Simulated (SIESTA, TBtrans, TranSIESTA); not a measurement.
**Cr chain with one bond drawn out by 1.4 Å: electron transport**

How does Cr chain with one bond drawn out by 1.4 Å carry current as the voltage rises? The current runs along the third cell vector; the first and last atoms are layers of the leads.

Method: PBEsol, numerical atomic orbitals (DZP), PseudoDojo norm-conserving files converted to PSML; Green functions with half-infinite leads, in the first sound run; inputs show where later runs differ, in SIESTA 5.4.2, TranSIESTA 5.4.2 and TBtrans 5.4.2.

Report form: the programs' logs are mostly left out.

## (1) The structure

The cell holds 12 atoms: 12 Cr. Its edges and angles: a = 9.000 Å, b = 9.000 Å, c = 30.200 Å, α = 90.0°, β = 90.0°, γ = 90.0°. Regions: left electrode layer, 4 atoms (4 Cr); scattering region, 4 atoms (4 Cr); right electrode layer, 4 atoms (4 Cr). Vacuum lies along a and b. The structure's axis is c.

As a file:

```xyz
12
Lattice="9.0000 0.0000 0.0000 0.0000 9.0000 0.0000 0.0000 0.0000 30.2000" Properties=species:S:1:pos:R:3
Cr    4.5000    4.5000    1.2000
Cr    4.5000    4.5000    3.6000
Cr    4.5000    4.5000    6.0000
Cr    4.5000    4.5000    8.4000
Cr    4.5000    4.5000   10.8000
Cr    4.5000    4.5000   13.2000
Cr    4.5000    4.5000   17.0000
Cr    4.5000    4.5000   19.4000
Cr    4.5000    4.5000   21.8000
Cr    4.5000    4.5000   24.2000
Cr    4.5000    4.5000   26.6000
Cr    4.5000    4.5000   29.0000
```

## (2) Bulk run of the lead

The half-infinite leads enter through self-energies, which come from the Hamiltonian of one bulk principal layer. This run also gives the lead's Fermi level, to which the junction is matched.

ELEC.fdf

```
SystemLabel ELEC
NumberOfAtoms 4
NumberOfSpecies 1
%block ChemicalSpeciesLabel
  1 24 Cr
%endblock ChemicalSpeciesLabel
LatticeConstant 1.0 Ang
%block LatticeVectors
  9.000000 0.000000 0.000000
  0.000000 9.000000 0.000000
  0.000000 0.000000 9.600000
%endblock LatticeVectors
AtomicCoordinatesFormat Ang
%block AtomicCoordinatesAndAtomicSpecies
  4.500000 4.500000 1.200000 1
  4.500000 4.500000 3.600000 1
  4.500000 4.500000 6.000000 1
  4.500000 4.500000 8.400000 1
%endblock AtomicCoordinatesAndAtomicSpecies
%block DM.InitSpin
  1 4.00
  2 4.00
  3 4.00
  4 4.00
%endblock DM.InitSpin
XC.Functional GGA
XC.Authors PBEsol
PAO.BasisSize DZP
PAO.EnergyShift 0.01 Ry
PAO.SplitNorm 0.15
Mesh.Cutoff 300 Ry
ElectronicTemperature 300 K
Spin polarized
MaxSCFIterations 200
SCF.MustConverge true
SCF.DM.Tolerance 0.0001
SCF.H.Tolerance 0.001 eV
SCF.Mixer.Method Pulay
SCF.Mixer.Weight 0.05
SCF.Mixer.History 10
WriteMullikenPop 1
%block kgrid.MonkhorstPack
  1 0 0 0.0
  0 1 0 0.0
  0 0 32 0.0
%endblock kgrid.MonkhorstPack
Diag.ParallelOverK true
TS.HS.Save true
TS.DE.Save true
```

The run is started by

```
$ OMP_NUM_THREADS=1 mpirun -n 4 siesta ELEC.fdf > main.lead.out
```

Elapsed: 6.8 s, on 4 MPI ranks of Intel Xeon Platinum 8375C at 2.90GHz (Ice Lake), shared host; peak memory 0.83 GiB.

This step gave:

```
free energy                                    : -9655.6459 eV
Fermi energy                                   : -3.080 eV
orbitals                                       : 76
largest coupling past the next principal layer : 0 eV
```

SIESTA lists orbital radii in bohr. The longest on the lead's atoms, 7.46 bohr, is 3.95 Å, so two such orbitals overlap up to 7.90 Å; the nearest atoms of layers two apart are 12.00 Å apart. The projectors of the pseudopotentials let the Hamiltonian reach a little farther than the overlap.

The open system couples each principal layer to its neighbours alone. The stored Hamiltonian has no element past the next layer.

## (3) Self-consistent junction, 0 V

This step: PBEsol, numerical atomic orbitals (DZP), PseudoDojo norm-conserving files converted to PSML; open system by non-equilibrium Green functions (TranSIESTA 5.4.2).

The scattering region is made self-consistent with the leads attached; the density comes from a contour in the complex plane, and the charge is free to flow in or out.

DEV.fdf

```
SystemLabel DEV
NumberOfAtoms 12
NumberOfSpecies 1
%block ChemicalSpeciesLabel
  1 24 Cr
%endblock ChemicalSpeciesLabel
LatticeConstant 1.0 Ang
%block LatticeVectors
  9.000000 0.000000 0.000000
  0.000000 9.000000 0.000000
  0.000000 0.000000 30.200000
%endblock LatticeVectors
AtomicCoordinatesFormat Ang
%block AtomicCoordinatesAndAtomicSpecies
  4.500000 4.500000 1.200000 1
  4.500000 4.500000 3.600000 1
  4.500000 4.500000 6.000000 1
  4.500000 4.500000 8.400000 1
  4.500000 4.500000 10.800000 1
  4.500000 4.500000 13.200000 1
  4.500000 4.500000 17.000000 1
  4.500000 4.500000 19.400000 1
  4.500000 4.500000 21.800000 1
  4.500000 4.500000 24.200000 1
  4.500000 4.500000 26.600000 1
  4.500000 4.500000 29.000000 1
%endblock AtomicCoordinatesAndAtomicSpecies
%block DM.InitSpin
  1 4.00
  2 4.00
  3 4.00
  4 4.00
  5 4.00
  6 4.00
  7 4.00
  8 4.00
  9 4.00
  10 4.00
  11 4.00
  12 4.00
%endblock DM.InitSpin
XC.Functional GGA
XC.Authors PBEsol
PAO.BasisSize DZP
PAO.EnergyShift 0.01 Ry
PAO.SplitNorm 0.15
Mesh.Cutoff 300 Ry
ElectronicTemperature 300 K
Spin polarized
MaxSCFIterations 200
SCF.MustConverge true
SCF.DM.Tolerance 0.002
SCF.H.Tolerance 0.03 eV
TS.SCF.DM.Tolerance 0.0001
TS.SCF.H.Tolerance 2.205e-04 Ry
SCF.Mixer.Method Pulay
SCF.Mixer.Weight 0.05
SCF.Mixer.History 10
WriteMullikenPop 1
%block kgrid.MonkhorstPack
  1 0 0 0.0
  0 1 0 0.0
  0 0 5 0.0
%endblock kgrid.MonkhorstPack
%block TS.Elecs
  Left
  Right
%endblock TS.Elecs
%block TS.Elec.Left
  HS ELEC.TSHS
  DM-init bulk
  chemical-potential Left
  semi-inf-direction -A3
  electrode-position 1
  bulk true
  Eta 0.0001 eV
  Out-of-core true
  tbt.Out-of-core false
%endblock TS.Elec.Left
%block TS.Elec.Right
  HS ELEC.TSHS
  DM-init bulk
  chemical-potential Right
  semi-inf-direction +A3
  electrode-position end -1
  bulk true
  Eta 0.0001 eV
  Out-of-core true
  tbt.Out-of-core false
%endblock TS.Elec.Right
%block TS.ChemPots
  Left
  Right
%endblock TS.ChemPots
%block TS.ChemPot.Left
  mu V/2
  contour.eq
    begin
      C-Left
      T-Left
    end
%endblock TS.ChemPot.Left
%block TS.Contour.C-Left
  part circle
  from -90.0 eV + V/2 to -10 kT + V/2
  points 40
  method g-legendre
%endblock TS.Contour.C-Left
%block TS.Contour.T-Left
  part tail
  from prev to inf
  points 10
  method g-fermi
%endblock TS.Contour.T-Left
%block TS.ChemPot.Right
  mu -V/2
  contour.eq
    begin
      C-Right
      T-Right
    end
%endblock TS.ChemPot.Right
%block TS.Contour.C-Right
  part circle
  from -90.0 eV - V/2 to -10 kT - V/2
  points 40
  method g-legendre
%endblock TS.Contour.C-Right
%block TS.Contour.T-Right
  part tail
  from prev to inf
  points 10
  method g-fermi
%endblock TS.Contour.T-Right
TS.Elecs.Neglect.Principal true
TS.Contours.Eq.Pole 2.5 eV
%block TS.Contours.nEq
  neq
%endblock TS.Contours.nEq
%block TS.Contour.nEq.neq
  part line
  from -|V|/2 - 5 kT to |V|/2 + 5 kT
  delta 0.02 eV
  method mid-rule
%endblock TS.Contour.nEq.neq
SaveElectrostaticPotential true
DM.UseSaveDM true
SolutionMethod transiesta
TS.Voltage 0 eV
TS.SCF.dQ.Converge false
TS.Contours.nEq.Eta 0.005 eV
```

The run is started by

```
$ OMP_NUM_THREADS=1 mpirun -n 4 siesta DEV.fdf > main.scf0.out
```

Elapsed: 45 s, on 4 MPI ranks; peak memory 1.2 GiB.

Numbers from this step:

* orbitals: 228
* excess charge of the open region: -0.0162 e

Mulliken moment by atom:

| atom | Mulliken moment (μB) |
| --- | --- |
| Cr1 | 5.05 |
| Cr2 | 5.05 |
| Cr3 | 5.05 |
| Cr4 | 5.07 |
| Cr5 | 5.18 |
| Cr6 | 5.08 |
| Cr7 | 5.08 |
| Cr8 | 5.18 |
| Cr9 | 5.07 |
| Cr10 | 5.05 |
| Cr11 | 5.05 |
| Cr12 | 5.05 |

The open region is not held to a fixed charge; it ends 0.016 electron under neutrality, which is small. The largest force on an atom between the electrode layers and over 3 Å from them is 2.4 eV/Å, so this geometry lies well off its minimum at this level.

## (4) Transmission at zero bias

This step: PBEsol, numerical atomic orbitals (DZP), PseudoDojo norm-conserving files converted to PSML; open system by non-equilibrium Green functions (TBtrans 5.4.2).

With the Hamiltonian fixed, the transmission follows on an energy grid along the real axis; no further self-consistency is needed.

TBT.fdf

```
TS.Voltage 0 eV
%block TBT.k
  1 0 0 0.0
  0 1 0 0.0
  0 0 1 0.0
%endblock TBT.k
%block TBT.Contour.line
  from -2.0125 eV to 2.0125 eV
  delta 0.025 eV
  method mid-rule
%endblock TBT.Contour.line
TBT.T.Bulk true
TBT.DOS.Gf true
TBT.T.Eig 3
TBT.Elecs.Eta 0.0001 eV
TBT.DOS.A true
TBT.Current.Orb true
%include DEV.fdf
```

The run is started by

```
$ OMP_NUM_THREADS=1 mpirun -n 4 tbtrans TBT.fdf > main.tbt0.out
```

Wall time 3.5 s (4 MPI ranks); peak memory 0.18 GiB.

Numbers from this step:

```yaml
transmission_of_spin_up: 1.146
transmission_of_spin_down: 0.6215
open_channels_spin_up: 2.998
open_channels_spin_down: 0.9997
conductance: 0.8831 G₀
thermopower: -4.447 μV/K
```

Each spin. Transmission against energy, zero at the Fermi level:

| energy (eV) | up | down |
| --- | --- | --- |
| -2.000 | 0.386 | 0.00128 |
| -1.900 | 0.424 | 0.00763 |
| -1.800 | 0.462 | 0.0185 |
| -1.700 | 0.500 | 0.0354 |
| -1.600 | 0.536 | 0.0592 |
| -1.500 | 0.570 | 0.0902 |
| -1.400 | 0.602 | 0.128 |
| -1.300 | 0.632 | 0.169 |
| -1.200 | 0.660 | 0.214 |
| -1.100 | 0.688 | 0.258 |
| -1.000 | 0.715 | 0.300 |
| -0.900 | 0.743 | 0.340 |
| -0.800 | 0.771 | 0.378 |
| -0.700 | 0.801 | 0.412 |
| -0.600 | 0.836 | 0.445 |
| -0.500 | 0.877 | 0.475 |
| -0.400 | 0.928 | 0.505 |
| -0.300 | 1.000 | 0.534 |
| -0.225 | 1.09 | 0.556 |
| -0.200 | 0.974 | 0.563 |
| -0.100 | 1.06 | 0.592 |
| 0.000 | 1.15 | 0.622 |
| 0.100 | 1.22 | 0.652 |
| 0.125 | 1.22 | 0.659 |
| 0.200 | 0.854 | 0.683 |
| 0.300 | 0.875 | 0.714 |
| 0.400 | 0.896 | 0.746 |
| 0.500 | 0.916 | 0.777 |
| 0.600 | 0.935 | 0.809 |
| 0.700 | 0.952 | 0.839 |
| 0.800 | 0.968 | 0.868 |
| 0.900 | 1.08 | 0.893 |
| 1.000 | 1.21 | 0.917 |
| 1.100 | 1.31 | 0.940 |
| 1.200 | 1.37 | 0.961 |
| 1.300 | 1.42 | 0.978 |
| 1.400 | 1.45 | 0.992 |
| 1.500 | 1.47 | 1.00 |
| 1.575 | 1.47 | 1.00 |
| 1.600 | 1.47 | 1.00 |
| 1.700 | 1.46 | 1.00 |
| 1.800 | 1.44 | 1.00 |
| 1.900 | 1.40 | 0.995 |
| 2.000 | 1.35 | 0.988 |

Mulliken DOS an atom, spin up over height of the atomic layer and energy from the Fermi level.

Values in states/eV, 22 rows by 4 columns, each cell a mean:
```
0.56 0.65 0.65 0.56
0.58 0.66 0.66 0.58
0.59 0.65 0.65 0.59
0.58 0.64 0.64 0.58
0.55 0.61 0.61 0.55
0.48 0.54 0.54 0.48
0.18 0.24 0.24 0.18
0.08 0.15 0.15 0.08
0.08 0.15 0.15 0.08
0.17 0.22 0.22 0.17
1.03 0.96 0.96 1.03
0.94 0.96 0.96 0.94
2.31 1.87 1.87 2.31
1.28 1.63 1.63 1.28
0.73 1.60 1.60 0.73
0.93 3.05 3.05 0.93
3.06 2.76 2.76 3.06
3.71 2.03 2.03 3.71
2.06 1.54 1.54 2.06
0.84 1.30 1.30 0.84
1.23 1.17 1.17 1.23
1.57 1.02 1.02 1.57
```
Columns: height of the atomic layer (Å) from 10.8 to 19.4 (not evenly spaced); rows upwards: energy from the Fermi level (eV) from -2 to 2.

Mulliken DOS an atom, spin down over height of the atomic layer and energy from the Fermi level.

Ten even steps from '0' (0.06 states/eV) to '9' (2.05 states/eV), each cell a mean:
```
4554
6556
7557
9449
9339
8228
3113
0000
0000
0000
0000
0000
0000
0000
0000
0000
0000
0000
1001
0000
0000
0000
```
Columns: height of the atomic layer (Å) from 10.8 to 19.4 (not evenly spaced); rows upwards: energy from the Fermi level (eV) from -2 to 2.

Each spin. The open channels of the lead by energy, zero at the Fermi level:

| energy (eV) | up | down |
| --- | --- | --- |
| -2.000 | 4.00 | 0.998 |
| -1.800 | 4.00 | 0.999 |
| -1.600 | 4.00 | 0.999 |
| -1.400 | 5.99 | 1.000 |
| -1.200 | 5.99 | 1.000 |
| -1.000 | 5.99 | 1.000 |
| -0.800 | 5.99 | 1.000 |
| -0.600 | 4.00 | 1.000 |
| -0.400 | 4.00 | 1.000 |
| -0.200 | 3.00 | 1.000 |
| 0.000 | 3.00 | 1.000 |
| 0.200 | 1.85 | 1.000 |
| 0.400 | 1.000 | 1.000 |
| 0.600 | 1.000 | 1.000 |
| 0.800 | 1.000 | 2.99 |
| 1.000 | 3.00 | 4.00 |
| 1.200 | 3.00 | 4.00 |
| 1.400 | 3.00 | 4.00 |
| 1.600 | 3.00 | 4.00 |
| 1.800 | 3.00 | 4.00 |
| 2.000 | 3.00 | 4.00 |

The density of states has structure finer than the step of the table below, so its rows give means over 0.1 eV, whole bins alone (the curve runs from -2 to 2 eV). Peaks (eV: height): up -1.10: 12.4, -0.65: 6.48, -0.23: 11.6; down 1.35: 6.10.

Each spin; device region. Density of states against energy, zero at the Fermi level; means over each step; values in states/eV:

| energy (eV) | up | down |
| --- | --- | --- |
| -1.9 | 5.13 | 0.430 |
| -1.8 | 4.92 | 0.589 |
| -1.7 | 4.67 | 0.718 |
| -1.6 | 4.40 | 0.823 |
| -1.5 | 4.13 | 0.903 |
| -1.4 | 6.42 | 0.956 |
| -1.3 | 9.73 | 0.983 |
| -1.2 | 11.5 | 0.988 |
| -1.1 | 12.3 | 0.974 |
| -1.0 | 11.6 | 0.946 |
| -0.9 | 9.61 | 0.910 |
| -0.8 | 7.34 | 0.870 |
| -0.7 | 4.76 | 0.829 |
| -0.6 | 5.02 | 0.789 |
| -0.5 | 5.43 | 0.751 |
| -0.4 | 6.42 | 0.716 |
| -0.3 | 8.29 | 0.684 |
| -0.2 | 6.45 | 0.656 |
| -0.1 | 3.80 | 0.632 |
| 0.0 | 3.96 | 0.611 |
| 0.1 | 4.05 | 0.593 |
| 0.2 | 1.74 | 0.579 |
| 0.3 | 0.460 | 0.568 |
| 0.4 | 0.461 | 0.559 |
| 0.5 | 0.464 | 0.554 |
| 0.6 | 0.468 | 0.551 |
| 0.7 | 0.473 | 0.599 |
| 0.8 | 0.528 | 1.82 |
| 0.9 | 1.50 | 3.30 |
| 1.0 | 2.03 | 4.44 |
| 1.1 | 2.24 | 5.26 |
| 1.2 | 2.35 | 5.81 |
| 1.3 | 2.41 | 6.07 |
| 1.4 | 2.45 | 6.04 |
| 1.5 | 2.47 | 5.80 |
| 1.6 | 2.48 | 5.44 |
| 1.7 | 2.48 | 5.05 |
| 1.8 | 2.46 | 4.69 |
| 1.9 | 2.44 | 4.40 |

The eigenchannel transmission by energy, zero at the Fermi level:

| energy (eV) | channel 1 up | channel 2 up | channel 3 up | channel 1 down | channel 2 down |
| --- | --- | --- | --- | --- | --- |
| -2.000 | 0.384 | 0.00103 | 4.3e-4 | 0.00128 | 7.5e-13 |
| -1.800 | 0.457 | 0.00225 | 0.00169 | 0.0185 | 6.8e-13 |
| -1.600 | 0.523 | 0.00429 | 0.00429 | 0.0592 | 6.3e-13 |
| -1.400 | 0.578 | 0.00861 | 0.00861 | 0.128 | 5.8e-13 |
| -1.200 | 0.620 | 0.0148 | 0.0148 | 0.214 | 5.4e-13 |
| -1.000 | 0.654 | 0.0232 | 0.0232 | 0.300 | 5.0e-13 |
| -0.800 | 0.684 | 0.0342 | 0.0342 | 0.378 | 4.7e-13 |
| -0.600 | 0.713 | 0.0497 | 0.0497 | 0.445 | 4.4e-13 |
| -0.400 | 0.742 | 0.0729 | 0.0729 | 0.505 | 4.1e-13 |
| -0.200 | 0.754 | 0.110 | 0.110 | 0.563 | 4.0e-13 |
| 0.000 | 0.810 | 0.168 | 0.168 | 0.622 | 3.9e-13 |
| 0.200 | 0.854 | 3.8e-4 | 3.8e-4 | 0.683 | 4.3e-13 |
| 0.400 | 0.896 | 1.3e-9 | 1.3e-9 | 0.746 | 5.5e-13 |
| 0.600 | 0.935 | 7.7e-10 | 7.7e-10 | 0.809 | 1.1e-12 |
| 0.800 | 0.968 | 1.1e-8 | 1.1e-8 | 0.868 | 1.8e-4 |
| 1.000 | 0.992 | 0.110 | 0.110 | 0.915 | 9.8e-4 |
| 1.200 | 1.000 | 0.187 | 0.187 | 0.957 | 0.00176 |
| 1.400 | 0.987 | 0.232 | 0.232 | 0.987 | 0.00180 |
| 1.600 | 0.943 | 0.262 | 0.262 | 1.000 | 0.00278 |
| 1.800 | 0.861 | 0.288 | 0.288 | 0.995 | 0.00505 |
| 2.000 | 0.725 | 0.314 | 0.314 | 0.979 | 0.00769 |

The conductance is 0.883 G0. The largest eigenchannels at the Fermi level pass 0.81, 0.62, 0.17 and 0.17. By hand: With G0 = 2e²/h = 77.48 µS, G = 0.883 × 77.48 µS = 68.4 µS, a resistance of 14.6 kΩ. Mott's formula S = −(π²k²T/3e) d ln T/dE has the factor 7.33 µV/K × eV at 300 K; T(−0.05 eV) = 1.709 and T(+0.05 eV) = 1.826 give a slope of 0.665 per eV and S ≈ -4.87 µV/K, against -4.45 from the full integral. The shot noise follows from the channels: F = ΣT(1 − T)/ΣT = 0.669 / 1.77 = 0.38.

## (5) Self-consistent junction under bias, case first run, bias 0.3 V

This step: PBEsol, numerical atomic orbitals (DZP), PseudoDojo norm-conserving files converted to PSML; open system by non-equilibrium Green functions (TranSIESTA 5.4.2).

The lower lead's level is set to +0.15 eV and the upper one's to -0.15 eV. The run starts from the density of the voltage before, since a large jump in bias often fails to converge.

Edit DEV.fdf of step 3 so:

```diff
@@ -49,3 +49,3 @@
 Spin polarized
-MaxSCFIterations 200
+MaxSCFIterations 120
 SCF.MustConverge true
@@ -54,6 +54,6 @@
 TS.SCF.DM.Tolerance 0.0001
-TS.SCF.H.Tolerance 2.205e-04 Ry
+TS.SCF.H.Tolerance 3.675e-04 Ry
 SCF.Mixer.Method Pulay
 SCF.Mixer.Weight 0.05
-SCF.Mixer.History 10
+SCF.Mixer.History 4
 WriteMullikenPop 1
@@ -148,3 +148,3 @@
 SolutionMethod transiesta
-TS.Voltage 0 eV
+TS.Voltage 0.3 eV
 TS.SCF.dQ.Converge false
```

The run is started by

```
$ OMP_NUM_THREADS=1 mpirun -n 4 siesta DEV.fdf > main.scf0.3.out
```

Elapsed: 25 s, on 4 MPI ranks; peak memory 1.2 GiB.

This step gave:

```
excess charge of the open region : -0.0165 e
```

Electrostatic, mean over the points within 1.5 Å of the atoms' projections. Potential energy less that at 0 V, bias 0.3 V against z:

| z (Å) | potential energy less that at 0 V, bias 0.3 V (eV) |
| --- | --- |
| 0 | 0.150 |
| 1 | 0.148 |
| 2 | 0.145 |
| 3 | 0.143 |
| 4 | 0.141 |
| 5 | 0.140 |
| 6 | 0.140 |
| 7 | 0.144 |
| 8 | 0.152 |
| 9 | 0.148 |
| 10 | 0.139 |
| 11 | 0.122 |
| 12 | 0.0680 |
| 13 | 0.102 |
| 14 | 0.0967 |
| 15 | 0.00838 |
| 16 | -0.0842 |
| 17 | -0.100 |
| 18 | -0.0710 |
| 19 | -0.108 |
| 20 | -0.140 |
| 21 | -0.151 |
| 22 | -0.155 |
| 23 | -0.149 |
| 24 | -0.143 |
| 25 | -0.141 |
| 26 | -0.142 |
| 27 | -0.144 |
| 28 | -0.146 |
| 29 | -0.148 |
| 30 | -0.150 |

Mulliken moment by atom:

| atom | Mulliken moment (μB) |
| --- | --- |
| Cr1 | 5.05 |
| Cr2 | 5.05 |
| Cr3 | 5.05 |
| Cr4 | 5.07 |
| Cr5 | 5.18 |
| Cr6 | 5.09 |
| Cr7 | 5.08 |
| Cr8 | 5.18 |
| Cr9 | 5.08 |
| Cr10 | 5.05 |
| Cr11 | 5.05 |
| Cr12 | 5.05 |

The open region is not held to a fixed charge; it ends 0.017 electron under neutrality, which is small.

## (6) Transmission and current under bias, case first run, bias 0.3 V

This step: PBEsol, numerical atomic orbitals (DZP), PseudoDojo norm-conserving files converted to PSML; open system by non-equilibrium Green functions (TBtrans 5.4.2).

The transmission is formed anew from the Hamiltonian under bias, and the current is its integral weighted by the difference of the leads' Fermi functions.

Edit TBT.fdf of step 4 so:

```diff
@@ -1,2 +1,2 @@
-TS.Voltage 0 eV
+TS.Voltage 0.3 eV
 %block TBT.k
```

The run is started by

```
$ OMP_NUM_THREADS=1 mpirun -n 4 tbtrans TBT.fdf > main.tbt0.3.out
```

Wall time 4.2 s (4 MPI ranks); peak memory 0.19 GiB.

Numbers from this step:

* transmission of spin up: 1.142
* transmission of spin down: 0.6258
* current: 1.88e-5 A, both spins

Each spin; bias 0.3 V; set to 0 where a lead has no channel. The transmission by energy, zero at the mean Fermi level:

| energy (eV) | up | down |
| --- | --- | --- |
| -2.000 | 0.385 | 0 |
| -1.900 | 0.424 | 0 |
| -1.800 | 0.462 | 0.0141 |
| -1.700 | 0.499 | 0.0316 |
| -1.600 | 0.534 | 0.0557 |
| -1.500 | 0.568 | 0.0871 |
| -1.400 | 0.599 | 0.125 |
| -1.300 | 0.629 | 0.168 |
| -1.200 | 0.658 | 0.213 |
| -1.100 | 0.685 | 0.258 |
| -1.000 | 0.712 | 0.302 |
| -0.900 | 0.740 | 0.343 |
| -0.800 | 0.768 | 0.381 |
| -0.700 | 0.800 | 0.416 |
| -0.600 | 0.837 | 0.448 |
| -0.500 | 0.882 | 0.479 |
| -0.400 | 0.953 | 0.509 |
| -0.375 | 1.00 | 0.517 |
| -0.300 | 0.929 | 0.538 |
| -0.200 | 0.994 | 0.567 |
| -0.100 | 1.06 | 0.596 |
| 0.000 | 1.14 | 0.626 |
| 0.100 | 0.830 | 0.656 |
| 0.200 | 0.852 | 0.687 |
| 0.300 | 0.874 | 0.718 |
| 0.400 | 0.895 | 0.749 |
| 0.500 | 0.915 | 0.781 |
| 0.600 | 0.934 | 0.812 |
| 0.700 | 0.952 | 0.842 |
| 0.800 | 0.968 | 0.869 |
| 0.900 | 0.981 | 0.895 |
| 1.000 | 1.06 | 0.920 |
| 1.100 | 1.27 | 0.941 |
| 1.200 | 1.37 | 0.961 |
| 1.300 | 1.42 | 0.979 |
| 1.400 | 1.46 | 0.992 |
| 1.500 | 1.47 | 1.00 |
| 1.550 | 1.48 | 1.00 |
| 1.600 | 1.47 | 1.00 |
| 1.700 | 1.46 | 1.00 |
| 1.800 | 1.44 | 1.00 |
| 1.900 | 1.40 | 0.995 |
| 2.000 | 1.34 | 0.987 |

The current is 18.8 μA for both spins, so I/V is 0.810 G0. TBtrans prints each spin apart. By hand: Landauer's sum over the window from -0.15 to 0.15 eV: T (mean of the spins) at five even points is 0.805, 0.841, 0.884, 0.736, 0.756, Simpson's rule gives a mean of 0.803, and I ≈ 77.48 µS × 0.803 × 0.3 V = 18.7 μA, with sharp Fermi edges.

## (7) Self-consistent junction under bias, case first run, bias 0.6 V

This step: PBEsol, numerical atomic orbitals (DZP), PseudoDojo norm-conserving files converted to PSML; open system by non-equilibrium Green functions (TranSIESTA 5.4.2).

The bias moves on to 0.6 V from the last converged density.

Edit DEV.fdf of step 5 so:

```diff
@@ -148,3 +148,3 @@
 SolutionMethod transiesta
-TS.Voltage 0.3 eV
+TS.Voltage 0.6 eV
 TS.SCF.dQ.Converge false
```

The run is started by

```
$ OMP_NUM_THREADS=1 mpirun -n 4 siesta DEV.fdf > main.scf0.6.out
```

The job ended after 2 min (4 MPI ranks; peak memory 1.2 GiB).

Electrostatic, mean over the points within 1.5 Å of the atoms' projections. Potential energy less that at 0 V, bias 0.6 V against z:

| z (Å) | potential energy less that at 0 V, bias 0.6 V (eV) |
| --- | --- |
| 0 | 0.300 |
| 1 | 0.296 |
| 2 | 0.291 |
| 3 | 0.287 |
| 4 | 0.283 |
| 5 | 0.281 |
| 6 | 0.281 |
| 7 | 0.289 |
| 8 | 0.305 |
| 9 | 0.295 |
| 10 | 0.276 |
| 11 | 0.249 |
| 12 | 0.136 |
| 13 | 0.206 |
| 14 | 0.200 |
| 15 | 0.0243 |
| 16 | -0.169 |
| 17 | -0.212 |
| 18 | -0.150 |
| 19 | -0.232 |
| 20 | -0.298 |
| 21 | -0.309 |
| 22 | -0.316 |
| 23 | -0.303 |
| 24 | -0.290 |
| 25 | -0.286 |
| 26 | -0.287 |
| 27 | -0.289 |
| 28 | -0.293 |
| 29 | -0.297 |
| 30 | -0.301 |

The open region is not held to a fixed charge; it ends 0.018 electron under neutrality, which is small.

(Part 1 of 2 ends here.)

[Logs are printed without paths, hosts, clocks, repeated set-up lines and the standing remarks that a program may print on its own settings, such as how far it seeks lower states.]

[Hosts, paths, dates, database ids (printed as entryN), source tags and the programs' standing remarks are cut or masked in the printed files.]
